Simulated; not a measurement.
# Scatterers in a linear Os chain

Wanted: T(E), conductance and thermopower of the chain with each of a few defects.

Program: an electronic-structure code. Level of theory: DFT PBE, plane waves, PAW; relaxation of a chain's period, in the first sound run; inputs show where later runs differ. Results are calculated unless marked as measured.

**1. The structure**

The cell holds 1 atom: 1 Os. Cell: a = 7.500 Å, b = 7.500 Å, c = 2.678 Å, α = 90.0°, β = 90.0°, γ = 90.0°. Vacuum lies along a and b. The structure's axis is c.

**2. Relaxing the period**

Band widths follow the bond lengths, so the chain is relaxed first. The atoms and the third cell vector are free; the box across stays fixed as vacuum. Moments are seeded so that a magnetic state can form if it lies lower. A Fermi-Dirac smearing is set since the result may be a metal. The pressure printed is a third of the stress's trace over the whole box, vacuum included; only the stress along the axis is relaxed.

File input.yaml:

```yaml
crystal:
  lattice:
    - [7.5, 0.0, 0.0]
    - [0.0, 7.5, 0.0]
    - [0.0, 0.0, 2.6784]
  atoms:
    - { symbol: Os, position: [0.5, 0.5, 0.0], spin: 1.5 }
magnetization:
  spin_polarized: true
kpoints:
  mp_grid: { grid: [1, 1, 30] }
scf:
  occupations: { method: fermi_dirac, width: 0.05 }
hamiltonian:
  xc: pbe
relax:
  cell: { fix: [a, b, alpha, beta, gamma] }
  max_steps: 60
```

Started as:

```
> dft run input.yaml --threads 4 --pin off --max-ram 8192MiB --backend cpu --events-out ev --progress --plain --runs-dir out
```

Numbers of over 12 decimals in the logs are rounded to 6 here.

The log of the run:

```text
Engine: dft, x86_64-unknown-linux-gnu
Pseudopotentials: kind: paw
Pseudopotential: Os, paw, valence charge 16, recommended cutoff 420 eV (normal), Os.paw
Functional definition: PBE
  parameter kappa = 0.804
  parameter beta = 0.066725
  exchange = pbe_x(kappa = kappa, mu = beta*pi^2/3)
  correlation = pbe_c(beta = beta)
Crystal: 1 atoms, lattice volume = 150.660 Å³
Basis set: ecut = 420 eV, 3009 PW (Γ), exchange–correlation on 108×108×36 points (8 copies of the dense FFT grid, shifted against one another)
Bands: 13, of which v1, the nominal top of the filled ones, is band 8 counted from 1 (7 counted from 0)
Symmetry: 16 space group operations
Space group: P4/mmm (ITA 123), of the structure as read, at distance tolerance 5.3e-5 Å
Magnetic group: BNS 123.339 (UNI 999), of the structure as read, at distance tolerance 5.3e-5 Å
k-points: 16 of 30
Non-local potential: Os, projectors of the file, l = 0: 3, l = 1: 2, l = 2: 2, l = 3: 1
PAW form: soft (Blöchl's): semilocal exchange-correlation on the pseudo side does not see the compensation charge
PAW one-centre angular grid: Os, 590 points (default); XC on 64 Gauss nodes
Initial density: superposition of atomic densities (neutral atoms: chi_scale 0, normalization atom)
Starting moments: Σ|m| = 1.5 μB on 1 of 1 site
Initial wavefunctions: pseudopotential atomic-orbital guess
Functional: x = pbe(κ = 0.804, μ = 0.219515), c = pbe(β = 0.066725)
iter 1 solved again at ethr=9.52e-4 eV; its pass at ethr=3.10e-3 eV (dr2=1.52e-1 eV) is discarded
SCF iter   1: F=—  HF=-11378.372534 eV  |F-HF|=—  |Δ(HF+E_count)|=         —  Δρ=1.26e-2 (↑1.26e-2 ↓1.26e-2)  dr2=1.55e-1  dr2_m=1.95e-1  M=1.804 μB ∫|m|=1.805 μB  β_m=0.30  ethr=9.52e-4  ⟨swp⟩=1.0  Hψ=2948  notcnv=0
Mixer restart at iter 1: flushing history
preconditioner: auto → LDOS  [metal: Δε(μ)=0.020 eV  Ē_g=5.087 eV  σ=0.050 eV  W_gap=0.10  n_scr=20 (ndim 8)  ℏωp=8.6 eV  f_vac=0.656  D(μ)=3.67/eV (n_scr^D=20)]
spin=Collinear: LDOS preconditioning applied to the charge; magnetization (m = ρ↑ − ρ↓) channel mixes plain (no charge-response kernel on spin).
SCF iter   2: F=—  HF=-11378.656697 eV  |F-HF|=—  |Δ(HF+E_count)|=         —  Δρ=1.73e-2 (↑1.28e-2 ↓1.73e-2)  dr2=9.83e-2  dr2_m=2.98e-1  M=2.476 μB ∫|m|=2.478 μB  β_m=1.00  ethr=9.52e-4  ⟨swp⟩=2.1  Hψ=532  notcnv=0
Mixer restart at iter 2: flushing history
SCF iter   3: F=—  HF=-11378.719938 eV  |F-HF|=—  |Δ(HF+E_count)|=   6.32e-2  Δρ=2.18e-3 (↑2.05e-3 ↓2.18e-3)  dr2=1.80e-2  dr2_m=2.17e-3  M=2.495 μB ∫|m|=2.499 μB  β_m=0.30  ethr=3.13e-4  ⟨swp⟩=3.1  Hψ=1038  notcnv=0
SCF iter   4: F=—  HF=-11378.724158 eV  |F-HF|=—  |Δ(HF+E_count)|=   4.22e-3  Δρ=1.74e-3 (↑1.31e-3 ↓1.74e-3)  dr2=8.83e-3  dr2_m=1.32e-3  M=2.525 μB ∫|m|=2.529 μB  β_m=0.55  ethr=1.13e-4  ⟨swp⟩=2.0  Hψ=593  notcnv=0
SCF iter   5: F=—  HF=-11378.732137 eV  |F-HF|=—  |Δ(HF+E_count)|=   7.98e-3  Δρ=1.40e-3 (↑7.99e-4 ↓1.40e-3)  dr2=1.94e-3  dr2_m=1.08e-3  M=2.591 μB ∫|m|=2.594 μB  β_m=0.74  ethr=5.52e-5  ⟨swp⟩=2.2  Hψ=697  notcnv=0  defer=2
SCF iter   6: F=—  HF=-11378.735812 eV  |F-HF|=—  |Δ(HF+E_count)|=   3.67e-3  Δρ=8.50e-4 (↑2.37e-4 ↓8.50e-4)  dr2=2.96e-4  dr2_m=3.33e-4  M=2.639 μB ∫|m|=2.643 μB  β_m=0.89  ethr=1.21e-5  ⟨swp⟩=2.0  Hψ=800  notcnv=0  defer=3
SCF iter   7: F=—  HF=-11378.736778 eV  |F-HF|=—  |Δ(HF+E_count)|=   9.66e-4  Δρ=4.87e-4 (↑8.41e-5 ↓4.87e-4)  dr2=1.20e-4  dr2_m=9.66e-5  M=2.644 μB ∫|m|=2.648 μB  β_m=0.94  ethr=1.85e-6  ⟨swp⟩=2.0  Hψ=813  notcnv=0  defer=3
SCF iter   8: F=—  HF=-11378.737088 eV  |F-HF|=—  |Δ(HF+E_count)|=   3.10e-4  Δρ=1.22e-4 (↑1.22e-4 ↓1.21e-4)  dr2=3.58e-5  dr2_m=1.07e-5  M=2.641 μB ∫|m|=2.645 μB  β_m=0.95  ethr=7.51e-7  ⟨swp⟩=2.0  Hψ=752  notcnv=0  defer=3
SCF iter   9: F=—  HF=-11378.737081 eV  |F-HF|=—  |Δ(HF+E_count)|=   6.82e-6  Δρ=5.22e-5 (↑3.02e-5 ↓5.22e-5)  dr2=3.26e-6  dr2_m=1.49e-6  M=2.640 μB ∫|m|=2.644 μB  β_m=0.97  ethr=2.24e-7  ⟨swp⟩=2.0  Hψ=695  notcnv=0  defer=3
SCF iter  10: F=—  HF=-11378.737080 eV  |F-HF|=—  |Δ(HF+E_count)|=   4.04e-7  Δρ=4.33e-5 (↑1.20e-5 ↓4.33e-5)  dr2=8.16e-7  dr2_m=7.61e-7  M=2.640 μB ∫|m|=2.644 μB  β_m=0.99  ethr=2.04e-8  ⟨swp⟩=2.1  Hψ=682  notcnv=0  defer=3
SCF iter  11: F=—  HF=-11378.737082 eV  |F-HF|=—  |Δ(HF+E_count)|=   1.38e-6  Δρ=1.13e-5 (↑2.28e-6 ↓1.13e-5)  dr2=5.40e-8  dr2_m=4.32e-8  M=2.640 μB ∫|m|=2.644 μB  β_m=0.87  ethr=5.10e-9  ⟨swp⟩=2.0  Hψ=700  notcnv=0  defer=3
SCF iter  12: F=—  HF=-11378.737082 eV  |F-HF|=—  |Δ(HF+E_count)|=   1.53e-8  Δρ=7.26e-6 (↑8.15e-7 ↓7.26e-6)  dr2=2.12e-8  dr2_m=1.83e-8  M=2.640 μB ∫|m|=2.644 μB  β_m=0.93  ethr=3.38e-10  ⟨swp⟩=2.0  Hψ=1358  notcnv=0
SCF iter  13: F=-11378.737082 eV  HF=-11378.737082 eV  |F-HF|=8.75e-10  |Δ(HF+E_count)|=   5.60e-8  Δρ=1.37e-6 (↑7.71e-8 ↓1.37e-6)  dr2=7.76e-10  dr2_m=6.31e-10  M=2.640 μB ∫|m|=2.644 μB  ethr=1.33e-10  ⟨swp⟩=3.7  Hψ=1089  notcnv=0
SCF 1 converged in 13 iterations: F = -11378.737082 eV  dr2 = 7.76e-10
  greatest PAW one-centre occupation: 1.000 electrons in one spin orbital (limit 2), on the Os atom at site 0 (counted from 0), in its partial waves of l = 0
relax step   1: F+E_penalty+E_count = -11378.73708192 eV  Δ(F+E_penalty+E_count) = +0.000e0 eV  max|allowed force component| = 0.000e0 eV/Å  Δτ_max = 0.0000 Å  P = -2.752 GPa  Ω = 150.660 Å³  fix = [a, b, alpha, beta, gamma]  reactions: a -0.156, b -0.156 GPa  (13 SCF iters, dr2 threshold 1.00e-7 eV, accepted)
Crystal: 1 atoms, lattice volume = 143.315 Å³
Basis set: ecut = 420 eV, 2817 PW (Γ), exchange–correlation on 108×108×36 points (8 copies of the dense FFT grid, shifted against one another)
Initial density: handed on by an earlier stage of this run
Starting moments: Σ|m| = 1.5 μB on 1 of 1 site; this step starts from the density that it was given
Initial wavefunctions: those handed on with the density
iter 1 solved again at ethr=3.37e-5 eV; its pass at ethr=3.10e-3 eV (dr2=5.39e-3 eV) is discarded
SCF iter   1: F=—  HF=-11379.103122 eV  |F-HF|=—  |Δ(HF+E_count)|=         —  Δρ=4.92e-3 (↑4.92e-3 ↓3.79e-3)  dr2=5.44e-3  dr2_m=2.20e-2  M=2.328 μB ∫|m|=2.332 μB  β_m=0.30  ethr=3.37e-5  ⟨swp⟩=1.2  Hψ=3027  notcnv=0
preconditioner: auto → LDOS  [metal: Δε(μ)=0.011 eV  Ē_g=5.666 eV  σ=0.050 eV  W_gap=0.05  n_scr=20 (ndim 8)  ℏωp=8.8 eV  f_vac=0.670  D(μ)=2.27/eV (n_scr^D=12)]
spin=Collinear: LDOS preconditioning applied to the charge; magnetization (m = ρ↑ − ρ↓) channel mixes plain (no charge-response kernel on spin).
[...]
relax step   4: F+E_penalty+E_count = -11379.57638001 eV  Δ(F+E_penalty+E_count) = -1.764e-1 eV  max|allowed force component| = 0.000e0 eV/Å  Δτ_max = 0.0000 Å  P = -0.511 GPa  Ω = 128.626 Å³  energy of the carried Pulay correction = +7.494e-4 eV  fix = [a, b, alpha, beta, gamma]  reactions: a -0.150, b -0.150 GPa  (9 SCF iters, dr2 threshold 1.00e-7 eV, accepted)
[...]
relax step   5: F+E_penalty+E_count = -11379.59964556 eV  Δ(F+E_penalty+E_count) = -2.327e-2 eV  max|allowed force component| = 0.000e0 eV/Å  Δτ_max = 0.0000 Å  P = -0.353 GPa  Ω = 126.726 Å³  energy of the carried Pulay correction = +8.208e-4 eV  fix = [a, b, alpha, beta, gamma]  reactions: a -0.145, b -0.145 GPa  (16 SCF iters, dr2 threshold 1.00e-7 eV, accepted)
[...]
relax step   6: F+E_penalty+E_count = -11379.56734248 eV  Δ(F+E_penalty+E_count) = +3.230e-2 eV  max|allowed force component| = 0.000e0 eV/Å  Δτ_max = 0.0000 Å  P = +1.334 GPa  Ω = 123.556 Å³  energy of the carried Pulay correction = +9.425e-4 eV  fix = [a, b, alpha, beta, gamma]  (9 SCF iters, dr2 threshold 1.00e-7 eV, rejected (line search))
[...]
relax step   7: F+E_penalty+E_count = -11379.60096735 eV  Δ(F+E_penalty+E_count) = -1.322e-3 eV  max|allowed force component| = 0.000e0 eV/Å  Δτ_max = 0.0000 Å  P = -0.127 GPa  Ω = 126.244 Å³  energy of the carried Pulay correction = +8.391e-4 eV  fix = [a, b, alpha, beta, gamma]  reactions: a -0.145, b -0.145 GPa  (12 SCF iters, accepted)
[...]
relax step   8: F+E_penalty+E_count = -11379.60098779 eV  Δ(F+E_penalty+E_count) = -2.044e-5 eV  max|allowed force component| = 0.000e0 eV/Å  Δτ_max = 0.0000 Å  P = -0.096 GPa  Ω = 126.179 Å³  energy of the carried Pulay correction = +8.415e-4 eV  fix = [a, b, alpha, beta, gamma]  reactions: a -0.145, b -0.145 GPa  (7 SCF iters, dr2 threshold 2.08e-8 eV, accepted)
Basis set: ecut = 420 eV, 2463 PW (Γ), exchange–correlation on 108×108×30 points (8 copies of the dense FFT grid, shifted against one another)
Initial wavefunctions: pseudopotential atomic-orbital guess (no wavefunctions were taken with the density)
iter 1 solved again at ethr=8.25e-8 eV; its pass at ethr=3.10e-3 eV (dr2=1.32e-5 eV) is discarded
SCF iter   1: F=—  HF=-11379.599815 eV  |F-HF|=—  |Δ(HF+E_count)|=         —  Δρ=9.45e-5 (↑9.45e-5 ↓9.45e-5)  dr2=7.45e-6  dr2_m=1.13e-12  M=0.000 μB ∫|m|=0.000 μB  β_m=0.65  ethr=8.25e-8  ⟨swp⟩=3.8  Hψ=3688  notcnv=0
preconditioner: auto → Resta (q_TF=auto, 1.934 Å⁻¹)  ε∞=2.9  [insulator: Δε(μ)=0.148 eV  Ē_g=6.764 eV  σ=0.050 eV  W_gap=0.63  n_scr=20 (ndim 8)  ℏωp=9.3 eV  f_vac=0.674  D(μ)=2.40/eV (n_scr^D=12)  ε∞_Penn≈2.9  vacuum switching on, ρ_ref=3.3e-3 e/Å³]
spin=Collinear: Resta preconditioning applied to the charge; magnetization (m = ρ↑ − ρ↓) channel mixes plain (no charge-response kernel on spin).
SCF iter   2: F=—  HF=-11379.599820 eV  |F-HF|=—  |Δ(HF+E_count)|=   5.15e-6  Δρ=3.44e-5 (↑3.44e-5 ↓3.43e-5)  dr2=1.04e-6  dr2_m=2.01e-12  M=0.000 μB ∫|m|=0.000 μB  β_m=0.54  ethr=4.66e-8  ⟨swp⟩=2.7  Hψ=682  notcnv=0
SCF iter   3: F=—  HF=-11379.599822 eV  |F-HF|=—  |Δ(HF+E_count)|=   1.92e-6  Δρ=1.60e-5 (↑1.60e-5 ↓1.60e-5)  dr2=2.43e-7  dr2_m=1.79e-12  M=0.000 μB ∫|m|=0.000 μB  β_m=0.77  ethr=6.52e-9  ⟨swp⟩=2.3  Hψ=524  notcnv=0
SCF iter   4: F=—  HF=-11379.599823 eV  |F-HF|=—  |Δ(HF+E_count)|=   1.06e-6  Δρ=1.80e-6 (↑1.80e-6 ↓1.76e-6)  dr2=2.49e-8  dr2_m=5.79e-13  M=0.000 μB ∫|m|=0.000 μB  β_m=0.89  ethr=1.52e-9  ⟨swp⟩=2.0  Hψ=546  notcnv=0
SCF iter   5: F=—  HF=-11379.599823 eV  |F-HF|=—  |Δ(HF+E_count)|=   7.09e-8  Δρ=1.94e-7 (↑1.94e-7 ↓1.93e-7)  dr2=1.91e-10  dr2_m=1.63e-13  M=0.000 μB ∫|m|=0.000 μB  β_m=0.94  ethr=1.56e-10  ⟨swp⟩=2.9  Hψ=707  notcnv=0
SCF iter   6: F=—  HF=-11379.599823 eV  |F-HF|=—  |Δ(HF+E_count)|=   9.48e-9  Δρ=9.38e-8 (↑7.92e-8 ↓9.38e-8)  dr2=4.04e-11  dr2_m=1.15e-13  M=0.000 μB ∫|m|=0.000 μB  β_m=0.97  ethr=1.20e-12  ⟨swp⟩=2.1  Hψ=544  notcnv=0
SCF iter   7: F=—  HF=-11379.599823 eV  |F-HF|=—  |Δ(HF+E_count)|=  1.35e-10  Δρ=1.47e-8 (↑8.16e-9 ↓1.47e-8)  dr2=6.11e-13  dr2_m=4.06e-14  M=0.000 μB ∫|m|=0.000 μB  β_m=0.99  ethr=1.00e-12  ⟨swp⟩=2.3  Hψ=531  notcnv=0
SCF iter   8: F=-11379.599823 eV  HF=-11379.599823 eV  |F-HF|=7.28e-12  |Δ(HF+E_count)|=  3.64e-12  Δρ=3.21e-9 (↑3.21e-9 ↓1.47e-9)  dr2=8.92e-15  dr2_m=3.59e-15  M=0.000 μB ∫|m|=0.000 μB  ethr=1.00e-12  ⟨swp⟩=3.7  Hψ=1410  notcnv=0
the starting moments were not kept: the SCF closed with an absolute magnetisation of 5.0e-7 μB, where they sum to 1.5 μB in size (1 site). That is at most 0.1 of that sum. Measured as dr2_m measures the in/out step, that magnetisation stands 8.0e-14 eV from none, at or under the dr2_threshold of 1.0e-11 eV: it is no larger than a step whose dr2_m would equal this threshold.
SCF 9 converged in 8 iterations: F = -11379.599823 eV  dr2 = 8.92e-15
relax step   9: F+E_penalty+E_count = -11379.59982341 eV  Δ(F+E_penalty+E_count) = +1.164e-3 eV  max|allowed force component| = 0.000e0 eV/Å  Δτ_max = 0.0000 Å  P = -0.096 GPa  Ω = 126.179 Å³  fix = [a, b, alpha, beta, gamma]  reactions: a -0.144, b -0.144 GPa  stress off target by 1.25e-3 GPa on what of the cell is left free  SCF on the basis re-selected at this cell (its energy is not comparable with the rows above)  (8 SCF iters)
basis re-selected at this cell: Δ(F+E_penalty+E_count) = +1.164e-3 eV, ΔP = -0.001 GPa vs the last step (what re-selecting the basis moved, of the pressure what is left beyond the Pulay correction that the steps carried, after the strain that the cell walked since its last selection, with what the two solves' SCF thresholds leave and, on support functions, any second-order correction that the steps lacked; it is no measure of the basis error at this ecutwfc). The dense FFT grid was sized anew with the basis: this SCF ran on 54×54×15 points, the steps before it on 54×54×18, so part of this shift can come from that change (see relax.cell in the input reference). [rest of the remark cut]
SCF converged after 8 iterations
Magnetization: 0.0000 μB (8.0000 up, 8.0000 down)
Absolute magnetization: 0.0000 μB (∫|ρ↑−ρ↓|, with the PAW one-centre terms)
Spin contamination: 0.0000 ħ² per cell (⟨S²⟩ above its minimum at these occupations)
Per-site moments (μB) at R_I (Å): [(3.2139708096667355e-7, 0.925311)]
Free energy (F): -11379.599823 eV
Harris-Foulkes:  -11379.599823 eV  (|F-HF|=7.28e-12)
Internal energy: -11379.579400 eV  (E = F + TS)
E sigma→0 (E₀):  -11379.589612 eV
Entropy (-TS):   -0.020424 eV (-20.424 meV/atom)
Fermi energy:    -1.917093 eV
--- Per-component energies (eV) ---
  E_band       = -489.645845
  E_kinetic    = 561.054697
  E_local      = -4048.185796  (includes V_loc(G=0)·N_el)
  E_nonlocal   = 0.079251
  E_hartree    = 1742.766518
  E_xc         = -262.296664
  E_vxc        = -277.835237  (∫ρ·V_xc dr)
  E_paw        = -9012.357903  (= ΣΔE_a)
  E_vpaw       = -210.291730  (= ΣTr[D̂ρ^β])
  E_aug_tail   = -0.000070  (compensation charges beyond the density's cutoff)
  E_ewald      = -360.639432
  E_smearing   = -0.020424  (= −TS)
  E_closure    = 0.000000  (closes the sum)
  Σ components = -11379.599823   (vs F -11379.599823, Δ=0.00e0)
--- Forces (eV/Å), atoms counted from 1 ---
  atom   1  Os    -0.00000000    -0.00000000    -0.00000000
  max |Σ_I F_I| component: 7.57e-29 eV/Å
--- Stress (GPa, compression-positive) ---
       -0.143900       0.000000       0.000000
        0.000000      -0.143900       0.000000
        0.000000      -0.000000      -0.001249
  P = ⅓ Tr σ = -0.0963 GPa (-0.963 kbar)
--- Relaxed structure (8 steps of the walk, 7 accepted, 1 SCFs on fresh bases) ---
  F+E_penalty+E_count = -11379.59982341 eV   max|allowed force component| = 0.000e0 eV/Å   (the final SCF, on the basis selected at the relaxed cell)
  cell:  # Å, volume = 126.1787 Å³
    - [7.5, 0.0, 0.0]
    - [0.0, 7.5, 0.0]
    - [0.0, 0.0, 2.243177]
  atoms:
    - { symbol: Os, position: [0.5, 0.5, 0.0] }
```

Elapsed: 8 s, on 4 threads of Intel Xeon Platinum 8488C (Sapphire Rapids), shared host; peak memory 0.48 GiB; 28 s of CPU time.

Step by step:

| step | energy less that of the first step (eV) | largest force component (eV/Å) | pressure (GPa) | volume (Å³) |
| --- | --- | --- | --- | --- |
| 1 | 0.0000 | 0.0000 | -2.75 | 150.66 |
| 2 | -0.3618 | 0.0000 | -2.48 | 143.32 |
| 3 | -0.6629 | 0.0000 | -2.10 | 135.97 |
| 4 | -0.8393 | 0.0000 | -0.51 | 128.63 |
| 5 | -0.8626 | 0.0000 | -0.35 | 126.73 |
| 6 | -0.8303 | 0.0000 | 1.33 | 123.56 |
| 7 | -0.8639 | 0.0000 | -0.13 | 126.24 |
| 8 | -0.8639 | 0.0000 | -0.10 | 126.18 |
| 9* | -0.8627 | 0.0000 | -0.10 | 126.18 |

Relaxation steps marked * repeat the geometry before them on a plane-wave basis chosen anew for their cell, so energy and pressure can jump there. Relaxation step 6 was tried and not accepted.

| cell as run | before | after | change |
| --- | --- | --- | --- |
| c (Å) | 2.678 | 2.243 | -16.2 % |

The relaxed structure:

```xyz
1
Lattice="7.5000 0.0000 0.0000 0.0000 7.5000 0.0000 0.0000 0.0000 2.2432" Properties=species:S:1:pos:R:3
Os    3.7500    3.7500    0.0000
```

Numbers from this step:

```yaml
energy_at_zero_smearing: -11379.5896 eV
cell_length_along_the_wire: 2.243 Å
```

The cell's length comes to 2.243 Å with no moment. That is -16 % against the start, more than a small adjustment.

The cell shrank by 16.2 % in its periodic edges.

[end of part 1 of 4]

[Logs are printed without paths, hosts, clocks, repeated set-up lines and the standing remarks that a program may print on its own settings, such as how far it seeks lower states.]

[Hosts, paths, dates, database ids (printed as entryN), source tags and the programs' standing remarks are cut or masked in the printed files.]
